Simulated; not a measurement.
# TeWS monolayer, Janus under uniaxial strain along a, the zigzag direction, with the width clamped, part 2 of 2

Aim: how do the optical modes of TeWS monolayer, Janus shift and split under this strain?

DFT PBEsol, scalar-relativistic, plane waves, PAW; PAW set soft_1.

So far, highest optical mode at the zone centre (no LO-TO term) (cm⁻¹): step 5 (modes at rest) 396; step 7 (strain 5 %) 385.

**9. Zone-centre modes of the member: uniaxial strain of -3 % along a, the zigzag direction, with the width clamped**

The zone-centre modes follow for uniaxial strain of -3 % along a, the zigzag direction, with the width clamped.

Input file input.yaml:

```yaml
crystal:
  lattice:
    - [3.2169391627, 0.0, 0.0]
    - [-1.6084695814, 2.8721144715, 0.0]
    - [0.0, 0.0, 30.4]
  atoms:
    - { symbol: W, position: [0.3347926205, 0.6695852409, 0.3325783038] }
    - { symbol: S, position: [0.6657383675, 0.3314767351, 0.3817878197] }
    - { symbol: Te, position: [0.6661356786, 0.3322713573, 0.2691865079] }
  periodic: [true, true, false]
kpoints:
  mp_grid: { grid: [9, 9, 1] }
hamiltonian:
  xc: pbesol
  pseudopotentials: { kind: paw, paw: { folder: soft_1 }, xc_functional: pbe }
scf:
  occupations: { method: fixed }
output:
  eigenvalues: true
phonons:
  method: dfpt
```

On the command line:

```bash
$ dft run input.yaml --threads 4 --pin off --max-ram 16384MiB --backend cpu --events-out ev --progress --plain --runs-dir out
```

Run time: 40 s. Hardware: 4 threads of Arm Neoverse V2, shared host; peak memory 1 GiB.

This step gave:

| Property | Result |
| --- | --- |
| sum-rule residual before enforcement | 4.62e-5 eV/Å² |
| highest optical mode at the zone centre (no LO-TO term) | 403.2 cm⁻¹ |
| lowest optical zone-centre mode | 152.0 cm⁻¹ |

Without the LO-TO term. Patterns of degenerate modes are one choice out of their space. Modes at Γ, with each element's share of the kinetic energy:

```
mode  frequency (cm⁻¹)  symmetry  W %  S %  Te %
   1               0.0  acoustic   54    9    37
   2               0.0  acoustic   54    9    37
   3               0.0  acoustic   54    9    37
   4             152.0        A'   27   11    62
   5             153.6       A''   27   11    62
   6             218.2        A'   31    7    63
   7             320.6        A'   19   80     1
   8             327.0       A''   19   80     1
   9             403.2        A'   16   84     0
```

The lowest optical mode is real, 152 cm⁻¹, and the highest lies at 403.2 cm⁻¹.

**10. The series together**

The members are set side by side, also those not shown above.

Energies are extrapolated to zero smearing, and E0 is that at rest; the cell is clamped and the atoms are relaxed. State of the crystal along the series:

```
strain (%)  E - E0 (meV/atom)  gap on mesh (eV)
        -3               12.3             1.491
        -2              5.294             1.465
        -1              1.281             1.441
         0                  0              1.39
         1              1.207             1.278
         2              4.691             1.169
         3              10.25             1.063
         4              17.71            0.9602
         5               26.9            0.8615
```

Optical modes are counted from below at rest and tracked from member to member by their patterns, and modes that stay within 0.3 cm⁻¹ of each other stand once; labels, where given, are those at rest, then, where named, those of the strained cell; the cell is clamped and the atoms are relaxed. Optical modes along the series:

```
strain (%)  optical mode 1 E to A'' single part (cm⁻¹)  optical mode 2 E to A' single part (cm⁻¹)  optical mode 3 A1 to A' (cm⁻¹)  optical mode 4 E to A'' single part (cm⁻¹)  optical mode 5 E to A' single part (cm⁻¹)  optical mode 6 A1 to A' (cm⁻¹)
        -3                                       153.6                                        152                           218.2                                         327                                      320.6                           403.2
        -2                                       153.6                                      152.5                           218.2                                       324.6                                      320.3                           400.8
        -1                                       153.4                                      152.9                           218.1                                       321.9                                      319.8                           398.5
         0                                       153.2                                      153.2                             218                                       319.2                                      319.2                           396.1
         1                                       152.9                                      153.5                           217.9                                       316.2                                      318.3                           393.7
         2                                       152.6                                      153.6                           217.7                                       313.1                                      317.2                           391.4
         3                                       152.1                                      153.6                           217.6                                       309.9                                      315.8                           389.1
         4                                       151.6                                      153.6                           217.4                                       306.6                                      314.2                           386.8
         5                                         151                                      153.4                           217.3                                       303.1                                      312.4                           384.6
```

Value and slope at zero strain of a cubic (a lower polynomial where under five rows exist) through the rows within 2 % of rest. Slopes at rest:

```
                               mode  frequency (cm⁻¹)  shift per percent of strain (cm⁻¹)
optical mode 1 E to A'' single part             153.2                               -0.25
 optical mode 2 E to A' single part             153.2                                0.28
            optical mode 3 A1 to A'               218                               -0.11
optical mode 4 E to A'' single part             319.2                               -2.88
 optical mode 5 E to A' single part             319.2                               -0.77
            optical mode 6 A1 to A'             396.1                               -2.37
```

**11. Summary of results**

```json
{
 "members": "9",
 "highest optical mode at the zone centre (no LO-TO term), at rest": "396.1 cm⁻¹",
 "optical mode 3 A1 to A', shift per percent": "-0.11 cm⁻¹",
 "optical mode 4 E to A'' single part, shift per percent": "-2.88 cm⁻¹",
 "optical mode 5 E to A' single part, shift per percent": "-0.77 cm⁻¹",
 "optical mode 6 A1 to A', shift per percent": "-2.37 cm⁻¹"
}
```

In words: The strain lowers the symmetry: the level at 319.2 cm⁻¹ splits, into 303.1 and 312.4 cm⁻¹ at +5 %. Within 2 % of rest optical mode 5 E to A' single part bends away from a straight line, so a single slope holds only near rest. The fastest shift in the table of slopes is -2.9 cm⁻¹ for each percent (optical mode 4 E to A'' single part). The width is clamped, so the contraction across the strain that a free sheet shows is left out. These are harmonic frequencies at zero temperature: anharmonic shifts, linewidths and thermal expansion are left out. Spin-orbit coupling is left out, which can matter for the heavy elements here. The starting cell was built on a prototype and not taken from a measurement. The PAW files were made for PBE; the program adapts parts of them to the functional of the run, but their partial waves stay those of PBE, an approximation that was not tested in this session. Only the zone centre was solved, so an instability at another wavevector cannot show here. In a sheet the LO-TO splitting vanishes at the zone centre, so no such term is missing here.

[Logs are printed without paths, hosts, clocks, repeated set-up lines and the standing remarks that a program may print on its own settings, such as how far it seeks lower states.]

[Hosts, paths, dates, database ids (printed as entryN), source tags and the programs' standing remarks are cut or masked in the printed files.]
